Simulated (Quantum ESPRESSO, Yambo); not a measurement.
A series of runs on InSe (GaSe-type monolayer).

The cell holds 4 atoms: 2 In and 2 Se. Cell: a = 4.088 Å, b = 4.088 Å, c = 19.000 Å, α = 90.0°, β = 90.0°, γ = 120.0°. Vacuum lies along c.

```
In Se
1.0
     4.08814    0.00000    0.00000
    -2.04407    3.54044    0.00000
     0.00000    0.00000   19.00000
In Se
2 2
Cartesian
  0.0000 2.3603 10.9127
  0.0000 2.3603 8.0873
  2.0441 1.1801 12.1859
  2.0441 1.1801 6.8141
```

The structure was relaxed with PBE. The runs that relaxed it are not among those shown.

Binding of the lowest exciton below the direct gap on several meshes. Program: Yambo 5.3.0.

```csv
run,100 / in-plane k points,binding (eV)
15×15×1,0.4444,0.571
12×12×1,0.6944,0.606
6×6×1,2.778,0.774
```

Question: Fit the values against 100 / in-plane k points by a straight line and predict the withheld run, 9×9×1 (100 / in-plane k points = 1.235). How good is the prediction?

Least squares: the means are x = 1.306 and y = 0.650 eV; Σ(x − x̄)(y − ȳ) = 0.278 and Σ(x − x̄)² = 3.282, so the slope is 0.0847.

binding: 0.539 +0.0847 x eV, with an r.m.s. residual of 0.006 eV. It predicts 0.644 eV; the run gave 0.677 eV, a miss of +0.033 eV, 16 % of the range of the series. The form is too simple for this series.

With all rows in place the slope between neighbours lies between +0.06293 and +0.1404, so the series is no line and its intercept is not to be trusted; the two rows nearest to it give 0.508 eV.

Limits: not at the basis limit; no spin-orbit coupling.

Wall times in the study that this comes from, which may hold more runs than are used here (PBE, InSe, 4 atoms, cutoff 104 Ry), on shared hosts:

| program | run | k-mesh | bands | hardware | wall time |
| --- | --- | --- | --- | --- | --- |
| Quantum ESPRESSO's pw.x | SCF | 9×9×1 | – | 8 MPI ranks of Arm Neoverse V2 | 85 s |
| Quantum ESPRESSO's pw.x | states at fixed density | 9×9×1 | 77 | 8 MPI ranks of Arm Neoverse V2 | 28 s |
| Quantum ESPRESSO's pw.x | states at fixed density | 12×12×1 | 77 | 8 MPI ranks of Arm Neoverse V2 | 44 s |
| Quantum ESPRESSO's pw.x | states at fixed density | 15×15×1 | 77 | 8 MPI ranks of Arm Neoverse V2 | 59 s |

Each time is that of one step. Some steps read the files of earlier runs, which need not all be listed here.

[Paths, hosts, dates, memory and timing lines, banners, echoed tables and standing remarks are left out of the program output.]

[Logs are printed without paths, hosts, clocks, repeated set-up lines and the standing remarks that a program may print on its own settings, such as how far it seeks lower states.]

[Runs of the session that timed out or met a known fault of the program may be left out.]

[Hosts, paths, dates, database ids (printed as entryN), source tags and the programs' standing remarks are cut or masked in the printed files.]

[This study's Quantum ESPRESSO runs used version 7.5.]
